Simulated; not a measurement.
# SnGe monolayer: energy less the reference against strain, fitted and tested on a withheld row

System: SnGe monolayer, 1 Ge and 1 Sn in the cell. From the study “SnGe monolayer under biaxial strain in the plane of the sheet”.

Method: DFT PBEsol, scalar-relativistic, plane waves, PAW; PAW set soft_1. Settings shared by all rows: cutoff 420 eV, 9×9×1 k-mesh, Gaussian occupations, smearing width 0.01 eV. At strain (%) 3, 4 and 5 the gap on the mesh is under 0.05 eV, where mesh and smearing no longer suit, so these members are left out. Spin-orbit coupling is left out, which can matter for the heavy elements here. The starting cell was built on a prototype and not taken from a measurement. The PAW files were made for PBE; the program adapts parts of them to the functional of the run, but their partial waves stay those of PBE, an approximation that was not tested in this session. Only the zone centre was solved, so an instability at another wavevector cannot show here.

Energies are extrapolated to zero smearing, and E0 is that at rest; members with a gap under 0.05 eV are left out; the cell is clamped and the atoms are relaxed; all runs use 9×9×1 k points and Gaussian smearing of 0.01 eV.

Computed values, one withheld:

```tsv
strain (%)	energy less the reference (meV/atom)
-3	26.50
-2	11.56
-1	?
0	0.00
1	2.69
2	10.53
```

Q: Fit the rows given and predict the energy less the reference at strain = -1 %.

**Law.** Counted from rest, the energy starts with the square of the strain, and a cubic term holds the first anharmonic part. In symbols, E = c2 x² + c3 x³, x in %, with energy less the reference in meV/atom.

**Fit.** Least squares on 4 rows gives c2 = 2.7584 and c3 = -0.062388.

```tsv
strain (%)	computed	fit	computed − fit
-3	26.50	26.510	-0.010
-2	11.56	11.533	0.027
1	2.69	2.696	-0.006
2	10.53	10.534	-0.004
```

The cubic term is negative, so stretching costs less than compression of the same size.

**Prediction.** At strain = -1 % the law predicts 2.821 meV/atom. The computed value is 2.84 meV/atom, 0.019 above the prediction. The row lies between fitted rows, so this is an interpolation. The miss is 1.3 times the rms residual of the fit, 0.015.

Wall times in the study that this comes from, which may hold more runs than are used here (PBEsol, SnGe, 2 atoms, k-mesh 9×9×1, cutoff 420 eV), all on 4 threads of Arm Neoverse V1, shared host:

| run | runs | wall time |
| --- | --- | --- |
| cell relaxation | 2 | 11 to 16 s each |
| DFPT phonons | 6 | 25 to 32 s each |
| relaxation of atoms | 5 | 11 to 14 s each |

[Logs are printed without paths, hosts, clocks, repeated set-up lines and the standing remarks that a program may print on its own settings, such as how far it seeks lower states.]

[Hosts, paths, dates, database ids (printed as entryN), source tags and the programs' standing remarks are cut or masked in the printed files.]
